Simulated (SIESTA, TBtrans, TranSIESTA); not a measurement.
# 3 layers of MgO(001) between Pt(100) leads (relaxed at zero bias, lead layers held): electron transport

A study of how the conductance of 3 layers of MgO(001) between Pt(100) leads (relaxed at zero bias, lead layers held) changes with the level of theory. The current runs along the third cell vector; the first and last atoms are layers of the leads.

Method: PBE, numerical atomic orbitals (DZP), PseudoDojo norm-conserving files converted to PSML; other levels are named step by step, in the first sound run; inputs show where later runs differ, in SIESTA 5.4.2, TranSIESTA 5.4.2 and TBtrans 5.4.2.

### Step 1. Set-up

The cell holds 19 atoms: 13 Pt, 3 O and 3 Mg. Cell: a = 2.807 Å, b = 2.807 Å, c = 32.280 Å, α = 90.0°, β = 90.0°, γ = 90.0°. Regions: left electrode layer, 4 atoms (4 Pt); scattering region, 11 atoms (5 Pt, 3 O and 3 Mg); right electrode layer, 4 atoms (4 Pt). The structure's axis is c.

### Step 2. Relaxation with the leads held

The cell was put together by a script, and a conductance hangs on how the channel binds, so the channel relaxes first, in a cell of fixed length. The input lists the atoms that are held; the electrode layers are among them, since they must match the electrode run.

RELAX.fdf reads:

```
SystemLabel RELAX
NumberOfAtoms 19
NumberOfSpecies 3
%block ChemicalSpeciesLabel
  1 78 Pt
  2 8 O
  3 12 Mg
%endblock ChemicalSpeciesLabel
LatticeConstant 1.0 Ang
%block LatticeVectors
  2.807214 0.000000 0.000000
  0.000000 2.807214 0.000000
  0.000000 0.000000 32.280000
%endblock LatticeVectors
AtomicCoordinatesFormat Ang
%block AtomicCoordinatesAndAtomicSpecies
  0.000000 0.000000 0.992500 1
  1.403607 1.403607 2.977500 1
  0.000000 0.000000 4.962500 1
  1.403607 1.403607 6.947500 1
  0.000000 0.000000 8.932500 1
  1.403607 1.403607 10.917500 1
  1.403607 1.403607 12.967500 2
  0.000000 0.000000 12.967500 3
  0.000000 0.000000 15.147500 2
  1.403607 1.403607 15.147500 3
  1.403607 1.403607 17.327500 2
  0.000000 0.000000 17.327500 3
  1.403607 1.403607 19.377500 1
  0.000000 0.000000 21.362500 1
  1.403607 1.403607 23.347500 1
  0.000000 0.000000 25.332500 1
  1.403607 1.403607 27.317500 1
  0.000000 0.000000 29.302500 1
  1.403607 1.403607 31.287500 1
%endblock AtomicCoordinatesAndAtomicSpecies
XC.Functional GGA
XC.Authors PBE
PAO.BasisSize DZP
PAO.EnergyShift 0.01 Ry
PAO.SplitNorm 0.15
Mesh.Cutoff 250 Ry
ElectronicTemperature 800 K
Spin non-polarized
MaxSCFIterations 70
SCF.MustConverge true
SCF.DM.Tolerance 0.001
SCF.H.Tolerance 0.01 eV
SCF.Mixer.Method Pulay
SCF.Mixer.Weight 0.05
SCF.Mixer.History 10
WriteMullikenPop 1
%block kgrid.MonkhorstPack
  6 0 0 0.0
  0 6 0 0.0
  0 0 2 0.0
%endblock kgrid.MonkhorstPack
Diag.ParallelOverK true
MD.TypeOfRun Broyden
MD.Steps 16
MD.MaxForceTol 0.08 eV/Ang
MD.MaxDispl 0.15 Ang
Geometry.Must.Converge false
WriteForces true
WriteMDXmol true
%block Geometry.Constraints
  atom [1 -- 4]
  atom [16 -- 19]
%endblock Geometry.Constraints
```

Run with:

```sh
OMP_NUM_THREADS=1 mpirun -n 4 siesta RELAX.fdf > relax.out
```

The program printed:

```text
[set-up: chosen lines alone; mixer, timer, moment and ruler lines and repeats of a warning are left out throughout]
                           *  WELCOME TO SIESTA  *
reinit: Reading from file RELAX.fdf
reinit: System Label: RELAX
Semicore shell(s) with  8 electrons included in the valence for Pt
Semicore shell(s) with  8 electrons included in the valence for Mg
%block PAO.Basis                 # Define Basis set
# WARNING: This information might be incomplete!
Pt                    5                    # Species label, number of l-shells
 n=5   0   1                         # n, l, Nzeta
   2.496
   1.000
 n=6   0   2                         # n, l, Nzeta
   6.393      4.658
   1.000      1.000
 n=5   1   1                         # n, l, Nzeta
   2.949
   1.000
 n=6   1   1                         # n, l, Nzeta
   6.393
   1.000
 n=5   2   2                         # n, l, Nzeta
   4.859      3.270
   1.000      1.000
O                     2                    # Species label, number of l-shells
 n=2   0   2                         # n, l, Nzeta
   3.532      2.299
   1.000      1.000
 n=2   1   2 P   1                   # n, l, Nzeta, Polarization, NzetaPol
   4.300      2.782
   1.000      1.000
Mg                    4                    # Species label, number of l-shells
 n=2   0   1                         # n, l, Nzeta
   2.332
   1.000
 n=3   0   2                         # n, l, Nzeta
   7.124      5.248
   1.000      1.000
 n=2   1   1                         # n, l, Nzeta
   2.593
   1.000
 n=3   1   1                         # n, l, Nzeta
   7.124
   1.000
%endblock PAO.Basis
siesta: System type = bulk
initatomlists: Number of atoms, orbitals, and projectors:     19   313   479
redata: Spin configuration                          = none
redata: Mesh Cutoff                                 =   250.0000 Ry
redata: Max. number of SCF Iter                     =       70
Total number of electrons:   282.000000
siesta: k-grid: Number of k-points = 46
  [ 1 -- 4 ]
  [ 16 -- 19 ]
                        Begin Broyden opt. move =      0
Attempting to read DM from file... Failed...
InitMesh: MESH = 30 x 30 x 320 = 288000
InitMesh: Mesh cutoff (required, used) =   250.000   271.603 Ry
[...]
iscf     Eharris(eV)        E_KS(eV)     FreeEng(eV)     dDmax    Ef(eV) dHmax(eV)
   scf:    1   -51819.026080   -52203.086676   -52203.368471  1.282867  0.359786118.386847
   scf:    2   -36819.144521   -47639.193946   -47639.365427  1.561954  0.027671579.049512
   scf:    3   -50432.385493   -52205.725961   -52205.973534  1.419624 -0.299906130.555508
   scf:    4   -52123.331766   -52319.665160   -52319.950839  0.422574 -0.410824 48.756185
   scf:    5   -52369.544079   -52363.813221   -52364.145386  0.222614 -0.802145 23.085698
   scf:    6   -52362.384890   -52366.229280   -52366.562617  0.032899 -0.819951 15.544480
   scf:    7   -52334.189491   -52361.657543   -52361.981471  0.254468 -1.641661 44.445343
   scf:    8   -52031.526520   -52291.166913   -52291.489531  0.286245 -2.284553 93.595516
   scf:    9   -52291.536416   -52291.604100   -52291.928483  0.034020 -2.326635 94.747767
   scf:   10   -52393.326729   -52350.162335   -52350.500784  0.066110 -2.274922 58.969097
   scf:   11   -52354.336340   -52352.269901   -52352.609229  0.005927 -2.281145 57.004559
   scf:   12   -52214.441251   -52348.914242   -52349.247953  0.241187 -2.213615 61.143521
[... 172 or more further cycles, with the geometry moves between them ...]
   scf:   11   -52374.231321   -52374.954121   -52375.335823  0.005036 -2.641329 28.211318
   scf:   12   -52367.973906   -52381.792452   -52382.178710  0.071176 -2.633986 16.166901
   scf:   13   -52349.322289   -52375.711847   -52376.093670  0.074700 -2.629488 28.425544
   scf:   14   -52358.801943   -52380.015130   -52380.400378  0.072994 -2.626271 20.344980
   scf:   15   -52381.495091   -52384.173402   -52384.560023  0.040573 -2.625379  5.209874
   scf:   16   -52384.486812   -52384.435999   -52384.823103  0.008919 -2.624552  0.531565
   scf:   17   -52384.427789   -52384.437391   -52384.824553  0.001590 -2.624083  0.460089
   scf:   18   -52384.438076   -52384.437975   -52384.825148  0.000314 -2.624176  0.401066
   scf:   19   -52384.438821   -52384.439527   -52384.826632  0.001135 -2.624089  0.072649
   scf:   20   -52384.439545   -52384.439597   -52384.826720  0.000301 -2.623997  0.015048
   scf:   21   -52384.439601   -52384.439602   -52384.826723  0.000123 -2.624026  0.012419
   scf:   22   -52384.439602   -52384.439602   -52384.826725  0.000117 -2.624061  0.009257
SCF Convergence by DM+H criterion
max |DM_out - DM_in|         :     0.0001166110
max |H_out - H_in|      (eV) :     0.0092573948
SCF cycle converged after 22 iterations
[...]
siesta: E_KS(eV) =           -52384.4396
[...]
Max    0.078023    constrained
[...]
outcoor: Relaxed atomic coordinates (Ang):
[...]
siesta: Final energy (eV):
siesta:  Band Struct. =   -9261.629920
siesta:       Kinetic =   16878.112019
siesta:       Hartree =   11779.474225
siesta:         Edftu =       0.000000
siesta:       Eso     =       0.000000
siesta:    Ext. field =       0.000000
siesta:         Exch. =   -8836.806578
siesta:         Corr. =    -568.193904
siesta:     Bulk bias =       0.000000
siesta:   Exch.-corr. =   -9405.000482
siesta:  Ion-electron =  -42434.143536
siesta:       Ion-ion =  -29202.881828
siesta:       Ekinion =       0.000000
siesta: D3 dispersion =       0.000000
siesta:         Total =  -52384.439602
siesta:         Fermi =      -2.624061
siesta: Atomic forces (eV/Ang):
siesta:      1   -0.000000    0.000000    0.026412
siesta:      2   -0.000000   -0.000000   -0.022722
siesta:      3    0.000000   -0.000000    0.043972
siesta:      4   -0.000000    0.000000   -0.809260
siesta:      5    0.000001    0.000000   -0.003053
siesta:      6   -0.000000   -0.000000    0.051201
siesta:      7    0.000000    0.000001   -0.044120
siesta:      8   -0.000001   -0.000000   -0.026726
siesta:      9   -0.000000    0.000000   -0.003942
siesta:     10    0.000000   -0.000001    0.020864
siesta:     11   -0.000000    0.000002    0.078023
siesta:     12    0.000002   -0.000002   -0.014899
siesta:     13    0.000000    0.000000    0.069612
siesta:     14   -0.000001    0.000000    0.037645
siesta:     15    0.000000    0.000000    0.044944
siesta:     16   -0.000000   -0.000000    0.492533
siesta:     17    0.000000   -0.000000   -0.004426
siesta:     18   -0.000000   -0.000000   -0.029015
siesta:     19   -0.000000    0.000000    0.009480
siesta: ----------------------------------------
siesta:    Tot    0.000001   -0.000001   -0.083477
[...]
WARNING: BASIS_ENTHALPY and BASIS_HARRIS_ENTHALPY files are deprecated. They will be removed in future releases.
[...]
Mulliken Atomic Populations:
Atom #   charge [q] valence [e]  Species
     1     0.000044   17.999956  Pt
     2     0.000618   17.999382  Pt
     3     0.005718   17.994282  Pt
     4    -0.002076   18.002076  Pt
     5    -0.015999   18.015999  Pt
     6     0.028028   17.971972  Pt
     7    -0.951000    6.951000  O
     8     0.930960    9.069040  Mg
     9    -1.068229    7.068229  O
    10     1.079334    8.920666  Mg
    11    -0.944792    6.944792  O
    12     0.922786    9.077214  Mg
    13     0.025477   17.974523  Pt
    14    -0.009135   18.009135  Pt
    15    -0.007835   18.007835  Pt
    16     0.001037   17.998963  Pt
    17     0.004539   17.995461  Pt
    18     0.000063   17.999937  Pt
    19     0.000462   17.999538  Pt
--------------------
 Total    -0.000000
[...]
Job completed
Job completed
```

The job ended after 7.7 min (4 MPI ranks of Arm Neoverse V1, shared host; peak memory 0.96 GiB).

The steps of the relaxation:

```csv
step,energy less that of the first step (eV)
1,0.0000
2,-0.5858
3,-0.6786
4,-0.7158
5,-0.7417
6,-0.7542
7,-0.7588
```

The atoms that moved most (Å):

| atom | dx | dy | dz | length |
| --- | --- | --- | --- | --- |
| Pt13 | 0.000 | 0.000 | 0.169 | 0.169 |
| Pt6 | 0.000 | 0.000 | -0.148 | 0.148 |
| Pt14 | 0.000 | 0.000 | 0.142 | 0.142 |
| O7 | 0.000 | 0.000 | 0.108 | 0.108 |
| O11 | 0.000 | 0.000 | -0.107 | 0.107 |
| Pt5 | 0.000 | 0.000 | -0.099 | 0.099 |
| Pt15 | 0.000 | 0.000 | 0.066 | 0.066 |
| Mg12 | 0.000 | 0.000 | 0.020 | 0.020 |

The relaxed structure:

```xyz
19
Lattice="2.8072 0.0000 0.0000 0.0000 2.8072 0.0000 0.0000 0.0000 32.2800" Properties=species:S:1:pos:R:3 pbc="T T T"
Pt    0.0000    0.0000    0.9925
Pt    1.4036    1.4036    2.9775
Pt    0.0000    0.0000    4.9625
Pt    1.4036    1.4036    6.9475
Pt    0.0000    0.0000    8.8336
Pt    1.4036    1.4036   10.7695
O     1.4036    1.4036   13.0756
Mg    0.0000    0.0000   12.9603
O     0.0000    0.0000   15.1439
Mg    1.4036    1.4036   15.1437
O     1.4036    1.4036   17.2208
Mg    0.0000    0.0000   17.3476
Pt    1.4036    1.4036   19.5463
Pt    0.0000    0.0000   21.5044
Pt    1.4036    1.4036   23.4139
Pt    0.0000    0.0000   25.3325
Pt    1.4036    1.4036   27.3175
Pt    0.0000    0.0000   29.3025
Pt    1.4036    1.4036   31.2875
```

This step gave:

```yaml
free_energy: -52384.8267 eV
fermi_energy: -2.624 eV
orbitals: 313
largest_force_component_on_a_free_atom: 0.07802 eV/Å
geometry_steps: 8
```

The path lists 7 of the run's 8 geometries; the energy of the last one is missing from the table. From the first geometry to the last the energy changes by -0.763 eV.

### Step 3. One principal layer of the lead

This step: PBE, numerical atomic orbitals (DZP), PseudoDojo norm-conserving files converted to PSML; periodic bulk run (SIESTA 5.4.2).

System of this step: principal layer of the lead. Symmetry: Fm-3m, No. 225, cubic system. Conventional cell: a = 3.970 Å, b = 3.970 Å, c = 3.970 Å, α = 90.00°, β = 90.00°, γ = 90.00°. Pt has 12 Pt at 2.81 Å nearest.

First the electrode alone: a periodic run of one principal layer, saved for the self-energies. Its Fermi level is the reference for all that follows.

ELEC.fdf reads:

```
SystemLabel ELEC
NumberOfAtoms 4
NumberOfSpecies 3
%block ChemicalSpeciesLabel
  1 78 Pt
  2 8 O
  3 12 Mg
%endblock ChemicalSpeciesLabel
LatticeConstant 1.0 Ang
%block LatticeVectors
  2.807214 0.000000 0.000000
  0.000000 2.807214 0.000000
  0.000000 0.000000 7.940000
%endblock LatticeVectors
AtomicCoordinatesFormat Ang
%block AtomicCoordinatesAndAtomicSpecies
  0.000000 0.000000 0.992500 1
  1.403607 1.403607 2.977500 1
  0.000000 0.000000 4.962500 1
  1.403607 1.403607 6.947500 1
%endblock AtomicCoordinatesAndAtomicSpecies
XC.Functional GGA
XC.Authors PBE
PAO.BasisSize DZP
PAO.EnergyShift 0.01 Ry
PAO.SplitNorm 0.15
Mesh.Cutoff 300 Ry
ElectronicTemperature 300 K
Spin non-polarized
MaxSCFIterations 200
SCF.MustConverge true
SCF.DM.Tolerance 0.0001
SCF.H.Tolerance 0.001 eV
SCF.Mixer.Method Pulay
SCF.Mixer.Weight 0.05
SCF.Mixer.History 10
WriteMullikenPop 1
%block kgrid.MonkhorstPack
  10 0 0 0.0
  0 10 0 0.0
  0 0 12 0.0
%endblock kgrid.MonkhorstPack
Diag.ParallelOverK true
TS.HS.Save true
TS.DE.Save true
```

Run with:

```sh
OMP_NUM_THREADS=1 mpirun -n 4 siesta ELEC.fdf > dzp.lead.out
```

The program printed:

```text
[set-up: chosen lines alone; mixer, timer, moment and ruler lines and repeats of a warning are left out throughout]
                           *  WELCOME TO SIESTA  *
reinit: Reading from file ELEC.fdf
reinit: System Label: ELEC
Semicore shell(s) with  8 electrons included in the valence for Pt
Semicore shell(s) with  8 electrons included in the valence for Mg
%block PAO.Basis                 # Define Basis set
# WARNING: This information might be incomplete!
Pt                    5                    # Species label, number of l-shells
 n=5   0   1                         # n, l, Nzeta
   2.496
   1.000
 n=6   0   2                         # n, l, Nzeta
   6.393      4.658
   1.000      1.000
 n=5   1   1                         # n, l, Nzeta
   2.949
   1.000
 n=6   1   1                         # n, l, Nzeta
   6.393
   1.000
 n=5   2   2                         # n, l, Nzeta
   4.859      3.270
   1.000      1.000
O                     2                    # Species label, number of l-shells
 n=2   0   2                         # n, l, Nzeta
   3.532      2.299
   1.000      1.000
 n=2   1   2 P   1                   # n, l, Nzeta, Polarization, NzetaPol
   4.300      2.782
   1.000      1.000
Mg                    4                    # Species label, number of l-shells
 n=2   0   1                         # n, l, Nzeta
   2.332
   1.000
 n=3   0   2                         # n, l, Nzeta
   7.124      5.248
   1.000      1.000
 n=2   1   1                         # n, l, Nzeta
   2.593
   1.000
 n=3   1   1                         # n, l, Nzeta
   7.124
   1.000
%endblock PAO.Basis
siesta: System type = bulk
initatomlists: Number of atoms, orbitals, and projectors:      4    76   128
redata: Spin configuration                          = none
redata: Mesh Cutoff                                 =   300.0000 Ry
redata: Max. number of SCF Iter                     =      200
Total number of electrons:    72.000000
siesta: k-grid: Number of k-points = 660
Attempting to read DM from file... Failed...
InitMesh: MESH = 30 x 30 x 90 = 81000
InitMesh: Mesh cutoff (required, used) =   300.000   315.641 Ry
[...]
iscf     Eharris(eV)        E_KS(eV)     FreeEng(eV)     dDmax    Ef(eV) dHmax(eV)
   scf:    1   -14185.444964   -14201.009646   -14201.024335  1.023516  0.443747  9.494283
   scf:    2   -14204.487270   -14202.774156   -14202.789036  0.077497  0.191435  8.511179
   scf:    3   -14213.136028   -14209.918439   -14209.934255  0.586741 -2.035265  0.084728
   scf:    4   -14209.923016   -14209.921900   -14209.937530  0.010977 -1.990845  0.110233
   scf:    5   -14209.922777   -14209.922405   -14209.938097  0.010422 -2.058619  0.013811
   scf:    6   -14209.922431   -14209.922437   -14209.938103  0.002106 -2.047892  0.018491
   scf:    7   -14209.922445   -14209.922442   -14209.938117  0.000867 -2.054437  0.007057
mix: Pulay -- inversion failed, > SVD [rank/size] 3 / 6
   scf:    8   -14209.922436   -14209.922440   -14209.938121  0.000492 -2.056850  0.000624
   scf:    9   -14209.922440   -14209.922440   -14209.938121  0.000022 -2.056708  0.000338
SCF Convergence by DM+H criterion
max |DM_out - DM_in|         :     0.0000220764
max |H_out - H_in|      (eV) :     0.0003380366
SCF cycle converged after 9 iterations
[...]
siesta: E_KS(eV) =           -14209.9224
[...]
Max    0.003347    constrained
[...]
siesta: Final energy (eV):
siesta:  Band Struct. =   -2335.916984
siesta:       Kinetic =    4050.746366
siesta:       Hartree =    2127.652995
siesta:         Edftu =       0.000000
siesta:       Eso     =       0.000000
siesta:    Ext. field =       0.000000
siesta:         Exch. =   -2427.995053
siesta:         Corr. =    -156.971126
siesta:     Bulk bias =       0.000000
siesta:   Exch.-corr. =   -2584.966179
siesta:  Ion-electron =   -8788.997827
siesta:       Ion-ion =   -9014.357795
siesta:       Ekinion =       0.000000
siesta: D3 dispersion =       0.000000
siesta:         Total =  -14209.922440
siesta:         Fermi =      -2.056708
[...]
WARNING: BASIS_ENTHALPY and BASIS_HARRIS_ENTHALPY files are deprecated. They will be removed in future releases.
[...]
Mulliken Atomic Populations:
Atom #   charge [q] valence [e]  Species
     1     0.000000   18.000000  Pt
     2     0.000000   18.000000  Pt
     3    -0.000000   18.000000  Pt
     4    -0.000000   18.000000  Pt
--------------------
 Total    -0.000000
[...]
Job completed
Job completed
```

It took 13 s on 4 MPI ranks; peak memory 0.71 GiB.

This step gave:

| Quantity | Value |
| --- | --- |
| free energy | -14209.9381 eV |
| Fermi energy | -2.057 eV |
| orbitals | 76 |
| largest coupling past the next principal layer | 0 eV |

SIESTA lists orbital radii in bohr. The longest on the lead's atoms, 6.39 bohr, is 3.38 Å, so two such orbitals overlap up to 6.77 Å; the nearest atoms of layers two apart are 10.12 Å apart. The projectors of the pseudopotentials let the Hamiltonian reach a little farther than the overlap.

A principal layer may touch only the next one. The stored Hamiltonian has no element past the next layer.

(Continued in part 2 of 4.)

[Logs are printed without paths, hosts, clocks, repeated set-up lines and the standing remarks that a program may print on its own settings, such as how far it seeks lower states.]

[Hosts, paths, dates, database ids (printed as entryN), source tags and the programs' standing remarks are cut or masked in the printed files.]

[The hand estimate by Mott's formula is printed only where it lies within 25 % of the full integral.]
